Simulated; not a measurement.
# Ta(100) / 3 layers CaO / Nb(100): current against voltage, part 2 of 2

Wanted: I(V), the biased transmission and the potential profile of Ta(100) / 3 layers CaO / Nb(100).

unnamed code; plane-wave DFT, PBE+D3(BJ), PAW files; relaxation of a short slab with its lowest layers held; PAW set soft_1 (the session's first sound run).

So far. Step 2 (Relaxation of a short slab): The largest force component on a free atom ends at 0.020 eV/Å, under the tolerance of 0.03, after 7 steps.

## Step 3: The bias sweep

Bulk layers are now laid under and over the relaxed middle, so that the leads repeat exactly. The density is solved on a 6×6 mesh with one point along the slab's normal, since vacuum closes the cell; the transmission takes a finer 18×18 mesh, because tunnelling weighs small parts of the zone. The current is taken at 300 K, and the energy step of 0.036 eV resolves that Fermi function; the density is filled with the wider smearing of 0.1 eV, which the coarser mesh needs. The outer part of each lead acts as a reservoir. Both signs of the bias are run because the two electrodes differ.

This step: plane-wave DFT, PBE, PAW files; density and current solved under bias between two reservoirs (Landauer), middle relaxed in a short slab, bulk layers laid on; PAW set soft_1.

System of this step: Ta(100) / 3 layers CaO / Nb(100). The cell holds 35 atoms: 15 Ta, 3 O, 3 Ca and 14 Nb. Cell: a = 3.303 Å, b = 3.303 Å, c = 67.622 Å, α = 90.0°, β = 90.0°, γ = 90.0°. It derives from CaO and Nb and Ta. Regions: left lead, 15 atoms (15 Ta); barrier, 6 atoms (3 O and 3 Ca); right lead, 14 atoms (14 Nb). Vacuum lies along c.

Contents of input.yaml:

```yaml
crystal:
  lattice:
    - [3.30256, 0.0, 0.0]
    - [0.0, 3.30256, 0.0]
    - [0.0, 0.0, 67.6223691144]
  atoms:
    - { symbol: Ta, position: [0.0, 0.0, 0.103516042] }
    - { symbol: Ta, position: [0.5, 0.5, 0.1279351805] }
    - { symbol: Ta, position: [0.0, 0.0, 0.1523543191] }
    - { symbol: Ta, position: [0.5, 0.5, 0.1767734576] }
    - { symbol: Ta, position: [0.0, 0.0, 0.2011925962] }
    - { symbol: Ta, position: [0.5, 0.5, 0.2256117347] }
    - { symbol: Ta, position: [0.0, 0.0, 0.2500308732] }
    - { symbol: Ta, position: [0.5, 0.5, 0.2744500118] }
    - { symbol: Ta, position: [0.0, 0.0, 0.2988691503] }
    - { symbol: Ta, position: [0.5, 0.5, 0.3232882889] }
    - { symbol: Ta, position: [0.0, 0.0, 0.3477074274] }
    - { symbol: Ta, position: [0.5, 0.5, 0.372126566] }
    - { symbol: Ta, position: [0.0, 0.0, 0.3965457045] }
    - { symbol: Ta, position: [0.5, 0.5, 0.4209090521] }
    - { symbol: Ta, position: [0.0, 0.0, 0.443240655] }
    - { symbol: O, position: [0.0, 0.0, 0.475314704] }
    - { symbol: Ca, position: [0.5, 0.5, 0.4763673653] }
    - { symbol: O, position: [0.5, 0.5, 0.511521448] }
    - { symbol: Ca, position: [0.0, 0.0, 0.5121981769] }
    - { symbol: O, position: [0.0, 0.0, 0.547340366] }
    - { symbol: Ca, position: [0.5, 0.5, 0.5478200228] }
    - { symbol: Nb, position: [0.0, 0.0, 0.5803123503] }
    - { symbol: Nb, position: [0.5, 0.5, 0.6024576391] }
    - { symbol: Nb, position: [0.0, 0.0, 0.6269598324] }
    - { symbol: Nb, position: [0.5, 0.5, 0.6514620256] }
    - { symbol: Nb, position: [0.0, 0.0, 0.6759642188] }
    - { symbol: Nb, position: [0.5, 0.5, 0.7004664121] }
    - { symbol: Nb, position: [0.0, 0.0, 0.7249686053] }
    - { symbol: Nb, position: [0.5, 0.5, 0.7494707986] }
    - { symbol: Nb, position: [0.0, 0.0, 0.7739729918] }
    - { symbol: Nb, position: [0.5, 0.5, 0.7984751851] }
    - { symbol: Nb, position: [0.0, 0.0, 0.8229773783] }
    - { symbol: Nb, position: [0.5, 0.5, 0.8474795715] }
    - { symbol: Nb, position: [0.0, 0.0, 0.8719817648] }
    - { symbol: Nb, position: [0.5, 0.5, 0.896483958] }
kpoints:
  mp_grid: { grid: [6, 6, 1] }
hamiltonian:
  xc: pbe
  pseudopotentials: { kind: paw, paw: { folder: soft_1 } }
scf:
  occupations: { method: fermi_dirac, width: 0.1 }
  max_iter: 80
output:
  current_voltage:
    leads: [[5, 7], [28, 30]]
    bias: [0.5, -0.5, 1.0, -1.0]
    kmesh: [18, 18]
    de: 0.036
    electrode_ends: [14, 21]
  write_potential: true
  write_density: true
  volumetric_format: npy
  elf: true
```

Launch:

```
> dft run input.yaml --threads 4 --pin off --max-ram 15360MiB --backend cpu --events-out ev --progress --plain --runs-dir out
```

Numbers of over 12 decimals in the logs are rounded to 6 here.

The log of the run:

```text
[...]
Crystal: 35 atoms, lattice volume = 737.551 Å³
Basis set: ecut = 420 eV, 14577 PW (Γ)
Bands: 255, of which v1, the nominal top of the filled ones, is band 213 counted from 1 (212 counted from 0)
Symmetry: 8 space group operations
[...]
k-points: 10 of 36
[...]
SCF iter   1: F=—  HF=-219912.067708 eV  |F-HF|=—  |Δ(HF+E_count)|=         —  Δρ=8.18e-2  dr2=3.70e3  ethr=3.10e-3  ⟨swp⟩=14.0  Hψ=14493  notcnv=0  defer=8
[...]
SCF iter  16: F=-219888.812466 eV  HF=-219888.812466 eV  |F-HF|=4.43e-8  |Δ(HF+E_count)|=   4.51e-8  Δρ=1.52e-6  dr2=6.80e-8  ethr=2.35e-11  ⟨swp⟩=22.4  Hψ=11110  notcnv=0
SCF 1 converged in 16 iterations: F = -219888.812466 eV  dr2 = 6.80e-8
[...]
bias +0 V, iteration  1: dr2 3.92e-1 eV, mean Fermi level 13.5356 eV
bias +0 V, iteration  2: dr2 6.46e-3 eV, mean Fermi level 13.5345 eV
bias +0 V, iteration  3: dr2 6.55e-4 eV, mean Fermi level 13.5350 eV
bias +0 V, iteration  4: dr2 1.04e-4 eV, mean Fermi level 13.5351 eV
bias +0 V, iteration  5: dr2 2.47e-5 eV, mean Fermi level 13.5351 eV
bias +0 V, iteration  6: dr2 3.81e-6 eV, mean Fermi level 13.5351 eV
bias +0 V, iteration  7: dr2 3.41e-7 eV, mean Fermi level 13.5352 eV
bias +0 V, iteration  8: dr2 3.05e-8 eV, mean Fermi level 13.5352 eV
bias +0.5 V, iteration  1: dr2 1.40e3 eV, mean Fermi level 13.5582 eV
bias +0.5 V, iteration  2: dr2 2.57e2 eV, mean Fermi level 13.5323 eV
bias +0.5 V, iteration  3: dr2 3.32e0 eV, mean Fermi level 13.5356 eV
bias +0.5 V, iteration  4: dr2 1.20e-2 eV, mean Fermi level 13.5341 eV
bias +0.5 V, iteration  5: dr2 1.28e-3 eV, mean Fermi level 13.5337 eV
bias +0.5 V, iteration  6: dr2 5.05e-4 eV, mean Fermi level 13.5335 eV
bias +0.5 V, iteration  7: dr2 8.68e-5 eV, mean Fermi level 13.5334 eV
bias +0.5 V, iteration  8: dr2 1.22e-5 eV, mean Fermi level 13.5334 eV
bias +0.5 V, iteration  9: dr2 5.12e-7 eV, mean Fermi level 13.5333 eV
bias +0.5 V, iteration 10: dr2 4.18e-8 eV, mean Fermi level 13.5333 eV
bias -0.5 V, iteration  1: dr2 1.37e-1 eV, mean Fermi level 13.5377 eV
bias -0.5 V, iteration  2: dr2 7.53e-2 eV, mean Fermi level 13.5394 eV
bias -0.5 V, iteration  3: dr2 2.83e-2 eV, mean Fermi level 13.5400 eV
bias -0.5 V, iteration  4: dr2 5.75e-3 eV, mean Fermi level 13.5402 eV
bias -0.5 V, iteration  5: dr2 5.46e-4 eV, mean Fermi level 13.5403 eV
bias -0.5 V, iteration  6: dr2 2.67e-5 eV, mean Fermi level 13.5399 eV
bias -0.5 V, iteration  7: dr2 1.33e-6 eV, mean Fermi level 13.5399 eV
bias -0.5 V, iteration  8: dr2 8.19e-7 eV, mean Fermi level 13.5399 eV
bias -0.5 V, iteration  9: dr2 1.06e-7 eV, mean Fermi level 13.5399 eV
bias -0.5 V, iteration 10: dr2 1.87e-8 eV, mean Fermi level 13.5399 eV
bias +1 V, iteration  1: dr2 3.95e0 eV, mean Fermi level 13.5218 eV
bias +1 V, iteration  2: dr2 3.58e-1 eV, mean Fermi level 13.5189 eV
bias +1 V, iteration  3: dr2 5.38e-2 eV, mean Fermi level 13.5223 eV
bias +1 V, iteration  4: dr2 1.09e-2 eV, mean Fermi level 13.5224 eV
bias +1 V, iteration  5: dr2 2.09e-3 eV, mean Fermi level 13.5226 eV
bias +1 V, iteration  6: dr2 2.90e-4 eV, mean Fermi level 13.5224 eV
bias +1 V, iteration  7: dr2 4.68e-5 eV, mean Fermi level 13.5224 eV
bias +1 V, iteration  8: dr2 4.47e-6 eV, mean Fermi level 13.5224 eV
bias +1 V, iteration  9: dr2 1.53e-7 eV, mean Fermi level 13.5224 eV
bias +1 V, iteration 10: dr2 3.02e-8 eV, mean Fermi level 13.5224 eV
bias -1 V, iteration  1: dr2 3.93e-1 eV, mean Fermi level 13.5467 eV
bias -1 V, iteration  2: dr2 2.22e-1 eV, mean Fermi level 13.5428 eV
bias -1 V, iteration  3: dr2 3.11e-2 eV, mean Fermi level 13.5416 eV
bias -1 V, iteration  4: dr2 9.33e-4 eV, mean Fermi level 13.5399 eV
bias -1 V, iteration  5: dr2 1.90e-4 eV, mean Fermi level 13.5399 eV
bias -1 V, iteration  6: dr2 9.46e-5 eV, mean Fermi level 13.5400 eV
bias -1 V, iteration  7: dr2 1.63e-5 eV, mean Fermi level 13.5399 eV
bias -1 V, iteration  8: dr2 7.76e-6 eV, mean Fermi level 13.5399 eV
bias -1 V, iteration  9: dr2 6.60e-7 eV, mean Fermi level 13.5399 eV
bias -1 V, iteration 10: dr2 1.02e-7 eV, mean Fermi level 13.5398 eV
bias -1 V, iteration 11: dr2 1.77e-8 eV, mean Fermi level 13.5398 eV
transmission: 266 of 2640 steps passed
transmission: 528 of 2640 steps passed
[...]
transmission: 2640 of 2640 steps passed
[...]
SCF converged after 16 iterations
Free energy (F): -219888.812466 eV
[...]
Internal energy: -219887.512753 eV  (E = F + TS)
E sigma→0 (E₀):  -219888.162610 eV
Entropy (-TS):   -1.299713 eV (-37.135 meV/atom)
Fermi energy:    13.529040 eV
[...]
--- Band table (eV; the first three rows and the last of 10) ---
  k-point 0: bands = [... 209 lower, 14.1896, 14.2062, 14.2062, 14.2296, 14.2322, 14.2322, 14.2614, 14.2614, ... 38 higher]
  k-point 1: bands = [... 209 lower, 13.7467, 13.8136, 13.8973, 13.9386, 13.9826, 14.0024, 14.1097, 14.1153, ... 38 higher]
  k-point 2: bands = [... 209 lower, 13.6086, 13.6555, 13.7504, 13.7655, 13.7785, 13.7828, 13.8761, 13.8873, ... 38 higher]
  k-point 9: bands = [... 209 lower, 13.4784, 13.4784, 13.8391, 13.8391, 14.0042, 14.0042, 14.2658, 14.2658, ... 38 higher]
--- Current–voltage curve ---
  leads      : [5, 7] from 7.00 to 28.46 and [28, 30] from 40.74 to 60.62 Å, reservoirs outside 20.66 and 47.97
  electrodes : end at 29.97 and 39.24 Å
  density    : 401 bands, filled at a thermal energy of 1.000e-1 eV; current at 300 K
  bias (V)   current (A)   every other point   every other energy   edges, levels   drop (V)   electrons moved   misfit (meV)   iterations
        +0      0.0000e0            0.0000e0             0.0000e0        0.0000e0     +0.000            0.00e0           54.5   8
      +0.5     2.4390e-6           2.5610e-6            2.4466e-6       1.4469e-8     +0.486           8.91e-3           53.7   10
      -0.5    -2.3627e-6          -2.7814e-6           -2.3684e-6       1.6791e-8     -0.487          -4.77e-3           57.9   10
        +1     3.5433e-6           3.3948e-6            3.5419e-6       8.7626e-9     +0.985           1.68e-2           55.7   10
        -1    -2.9021e-6          -3.2226e-6           -2.8882e-6       5.0083e-8     -0.986          -1.38e-2           56.6   11
  At 0 V the conductance is 5.5158e-6 S, 5.0572e13 S/m².
```

Elapsed: 56 min, on 4 threads of Arm Neoverse V1, shared host; peak memory 7.1 GiB.

Reading the cycles: dr2 is the Hartree energy of the density residual (eV), the measure of convergence; HF is the Harris–Foulkes estimate of the energy, which meets the free energy F at convergence.

This run has no spin polarisation although its electron count is odd.

Numbers from this step:

```
free energy                               : -219888.8125 eV
energy at zero smearing                   : -219888.1626 eV
Fermi energy                              : 13.53 eV
conductance at 0 V                        : 5.06e13 S/m²
conductance at 0 V per cell               : 0.07119 G₀
current at 0.5 V                          : 2.44e-6 A
voltage drop at 0.5 V                     : 0.4865 V
current at -0.5 V                         : -2.36e-6 A
voltage drop at -0.5 V                    : -0.4867 V
current at 1 V                            : 3.54e-6 A
voltage drop at 1 V                       : 0.9849 V
current at -1 V                           : -2.90e-6 A
voltage drop at -1 V                      : -0.9865 V
cell area                                 : 10.91 Å²
I/V at the lowest positive bias, per cell : 0.06296 G₀
```

Cell area 10.907 Å². The current through one cell, I by bias:

| bias (V) | current through one cell, I (μA) |
| --- | --- |
| -1.000 | -2.90 |
| -0.500 | -2.36 |
| 0.000 | 0 |
| 0.500 | 2.44 |
| 1.000 | 3.54 |

Curves for up to five of the biases; the window between the two Fermi levels is ±V/2. Transmission per spin, zone mean against energy, zero at the mean Fermi level; read off at these points:

| energy (eV) | 0 V | 0.5 V | -0.5 V | 1 V | -1 V |
| --- | --- | --- | --- | --- | --- |
| -0.792 | - | - | - | 0.00991 | 0.0106 |
| -0.720 | - | - | - | 0.00961 | 0.0128 |
| -0.648 | - | - | - | 0.00792 | 0.00927 |
| -0.612 | - | - | - | 0.00797 | 0.0107 |
| -0.540 | - | 0.0154 | 0.00908 | 0.0119 | 0.0218 |
| -0.468 | - | 0.0205 | 0.0115 | 0.0241 | 0.00730 |
| -0.396 | - | 0.0217 | 0.0156 | 0.0387 | 0.00778 |
| -0.360 | - | 0.0258 | 0.0176 | 0.0370 | 0.00954 |
| -0.288 | 0.0247 | 0.0279 | 0.0222 | 0.0379 | 0.0121 |
| -0.216 | 0.0289 | 0.0414 | 0.0264 | 0.0324 | 0.0260 |
| -0.144 | 0.0341 | 0.0526 | 0.0386 | 0.0323 | 0.0217 |
| -0.108 | 0.0422 | 0.0631 | 0.0488 | 0.0364 | 0.0379 |
| -0.036 | 0.0613 | 0.0583 | 0.0797 | 0.0379 | 0.0379 |
| 0.000 | 0.0649 | 0.0600 | 0.0848 | 0.0412 | 0.0448 |
| 0.036 | 0.0915 | 0.0669 | 0.0583 | 0.0450 | 0.0582 |
| 0.108 | 0.101 | 0.0663 | 0.0766 | 0.0434 | 0.0561 |
| 0.144 | 0.101 | 0.0699 | 0.0697 | 0.0471 | 0.0633 |
| 0.216 | 0.107 | 0.0774 | 0.0791 | 0.0514 | 0.0636 |
| 0.288 | 0.130 | 0.0874 | 0.0946 | 0.0570 | 0.0601 |
| 0.360 | - | 0.0971 | 0.0955 | 0.0649 | 0.0479 |
| 0.396 | - | 0.111 | 0.0941 | 0.0689 | 0.0478 |
| 0.468 | - | 0.108 | 0.0973 | 0.0767 | 0.0421 |
| 0.540 | - | 0.115 | 0.0951 | 0.0823 | 0.0421 |
| 0.612 | - | - | - | 0.0845 | 0.0393 |
| 0.648 | - | - | - | 0.0839 | 0.0445 |
| 0.720 | - | - | - | 0.0904 | 0.0284 |
| 0.792 | - | - | - | 0.0930 | 0.0183 |

Open channels of the leads at 0 V, zone mean against energy, zero at the Fermi level:

| energy (eV) | channels left | channels right |
| --- | --- | --- |
| -0.288 | 3.11 | 3.29 |
| -0.252 | 3.02 | 3.27 |
| -0.216 | 2.91 | 3.22 |
| -0.180 | 2.94 | 3.17 |
| -0.144 | 2.85 | 3.05 |
| -0.108 | 2.70 | 2.89 |
| -0.072 | 2.65 | 2.75 |
| -0.036 | 2.58 | 2.73 |
| 0.000 | 2.53 | 2.58 |
| 0.036 | 2.52 | 2.54 |
| 0.072 | 2.47 | 2.43 |
| 0.108 | 2.39 | 2.37 |
| 0.144 | 2.32 | 2.29 |
| 0.180 | 2.22 | 2.17 |
| 0.216 | 2.12 | 2.10 |
| 0.252 | 2.12 | 1.95 |
| 0.288 | 2.07 | 1.81 |

The Hartree potential energy less that at 0 V, planar mean by z:

| z (Å) | 0.5 V (eV) | -0.5 V (eV) | 1 V (eV) | -1 V (eV) |
| --- | --- | --- | --- | --- |
| 0 | -0.00197 | 0.0051 | -0.0099 | 0.00784 |
| 5 | 0.244 | -0.242 | 0.479 | -0.487 |
| 10 | 0.248 | -0.245 | 0.487 | -0.496 |
| 15 | 0.246 | -0.244 | 0.485 | -0.494 |
| 20 | 0.242 | -0.241 | 0.480 | -0.493 |
| 25 | 0.244 | -0.241 | 0.477 | -0.492 |
| 30 | 0.239 | -0.198 | 0.493 | -0.456 |
| 35 | -0.0717 | 0.00362 | -0.0397 | 0.0837 |
| 40 | -0.244 | 0.233 | -0.502 | 0.492 |
| 45 | -0.245 | 0.244 | -0.507 | 0.496 |
| 50 | -0.247 | 0.250 | -0.508 | 0.496 |
| 55 | -0.252 | 0.253 | -0.513 | 0.503 |
| 60 | -0.251 | 0.254 | -0.512 | 0.504 |
| 65 | -0.142 | 0.145 | -0.289 | 0.287 |

Electrostatic potential energy in the ca plane at fractional y = 0.000, with atoms of Ta and O and Ca and Nb within 0.2 Å of it. With pseudopotentials it is smooth inside the atoms' cores, unlike the true potential.

Ten even steps from '0' (-55 eV) to '9' (15 eV), each cell a mean:
```
13786347997201589743598400158997300269997300
46899779998645799987899643479998633589998643
78999999999888999999999887899999877899999987
99999999999999999999999999999999999999999999
99999999999999999999999999999999999999999999
89999999999999999999999998999999998999999998
67899999998767899999999865689999755789999765
24797558997423689855798521269998411379998511
03785236996100489732487300048997200159997300
```
Columns run along c (16.0 Å, from fractional 0.45 to 0.68 of the cell; values clipped at the 3rd and 97th percentile), rows up along a (3.3 Å). Atoms in or near the plane, at fractional coordinates: O at (0.48, 0.00), Ca at (0.51, 0.00), O at (0.55, 0.00), Nb at (0.58, 0.00), Nb at (0.63, 0.00), Nb at (0.68, 0.00).

Valence density in the ca plane at fractional y = 0.000, with atoms of Ta and O and Ca and Nb within 0.2 Å of it. It is the smooth field of the valence electrons, not physical close to the nuclei.

Ten even steps from '0' (0.0 e/Å³) to '9' (7.7 e/Å³), each cell a mean:
```
20000155520000255510157300026741003751014663
00000023210000123200012100002210001110001331
00000000000000000000000000000000000000000000
00000000000000000000000000000000000000000000
00000000000000000000000000000000000000000000
00000000000000000000000000000000000000000000
00000011100000011100000000001100000000000110
10000145420000145410134200014520002431003552
20000254530000354520269410037851004972015664
```
Columns run along c (16.0 Å, from fractional 0.36 to 0.59 of the cell), rows up along a (3.3 Å). Atoms in or near the plane, at fractional coordinates: Ta at (0.40, 0.00), Ta at (0.44, 0.00), O at (0.48, 0.00), Ca at (0.51, 0.00), O at (0.55, 0.00), Nb at (0.58, 0.00).

ELF in the ca plane at fractional y = 0.000, with atoms of Ta and O and Ca and Nb within 0.2 Å of it. It is the smooth field of the valence electrons, not physical close to the nuclei.

Values, 5 rows by 16 columns, each cell a mean:
```
0.36 0.33 0.58 0.46 0.37 0.53 0.51 0.58 0.74 0.31 0.81 0.41 0.70 0.66 0.43 0.60
0.40 0.46 0.28 0.32 0.50 0.35 0.23 0.29 0.40 0.07 0.23 0.08 0.37 0.33 0.20 0.31
0.49 0.48 0.39 0.43 0.45 0.51 0.34 0.11 0.07 0.04 0.04 0.03 0.07 0.09 0.29 0.41
0.37 0.43 0.36 0.33 0.50 0.37 0.29 0.41 0.58 0.12 0.45 0.16 0.53 0.48 0.24 0.40
0.37 0.31 0.52 0.47 0.31 0.52 0.50 0.59 0.69 0.36 0.82 0.46 0.68 0.64 0.47 0.55
```
Columns run along c (16.0 Å, from fractional 0.36 to 0.59 of the cell), rows up along a (3.3 Å). Atoms in or near the plane, at fractional coordinates: Ta at (0.40, 0.00), Ta at (0.44, 0.00), O at (0.48, 0.00), Ca at (0.51, 0.00), O at (0.55, 0.00), Nb at (0.58, 0.00).

The biased cycles converged, and the potential of a lead differs from one period to the next by at most 58 meV, more than the few hundredths of an eV wanted.

By hand: at 1 V the transmission averages 0.0454 per spin between −V/2 and V/2, so I ≈ G0 T V = 7.748×10⁻⁵ S × 0.0454 × 1 V = 3.5e-6 A, against 3.5e-6 A from the program's sum.

## Step 4: Slope of the curve

This step: plane-wave DFT, PBE, PAW files; density and current solved under bias between two reservoirs (Landauer), differences of the sweep; PAW set soft_1.

dI/dV by differences against bias:

| bias (V) | dI/dV by differences (G0 a cell) |
| --- | --- |
| -0.750 | 0.0139 |
| -0.250 | 0.0610 |
| 0.250 | 0.0630 |
| 0.750 | 0.0285 |

Rectification, by row:

| \|V\| (V) | I(+V) / \|I(-V)\| |
| --- | --- |
| 0.5 | 1.032 |
| 1 | 1.221 |

## Step 5: Results

```yaml
conductance_at_0_v: 5.1e13 S/m²
current_density_at_minus_1_v: -2.66e13 A/m²
current_density_at_minus_0p5_v: -2.17e13 A/m²
current_density_at_0p5_v: 2.24e13 A/m²
current_density_at_1_v: 3.25e13 A/m²
voltage_drop_at_1_v: 0.985 V
```

In words: The junction passes 3.2e13 A/m² at 1 V and has a conductance of 5.1e13 S/m² at 0 V. With 0.071 G0 per surface cell the junction lies between tunnelling and contact. 98.5 % of the bias falls between the cuts in the two leads at 1 V, the rest at the reservoirs. From 0.5 to 1 V in size, I/V changes by a factor of 0.73 on the positive branch (sublinear) and 0.61 on the negative one (sublinear). At ±1 V the two directions differ by 22 % (5.3 % on the half mesh), too little to show a rectification. The leads' potential fails to repeat by up to 58 meV, more than the few hundredths of an eV wanted. On every other k-point the current differs by up to 18 % (at -0.5 V), so the mesh isn't converged. A semilocal functional makes the barrier's gap too small, which is expected to leave the current too high. Spin-orbit coupling is left out, which matters for Ta. The CaO is strained by -2.9 % in plane.

[Logs are printed without paths, hosts, clocks, repeated set-up lines and the standing remarks that a program may print on its own settings, such as how far it seeks lower states.]

[Hosts, paths, dates, database ids (printed as entryN), source tags and the programs' standing remarks are cut or masked in the printed files.]
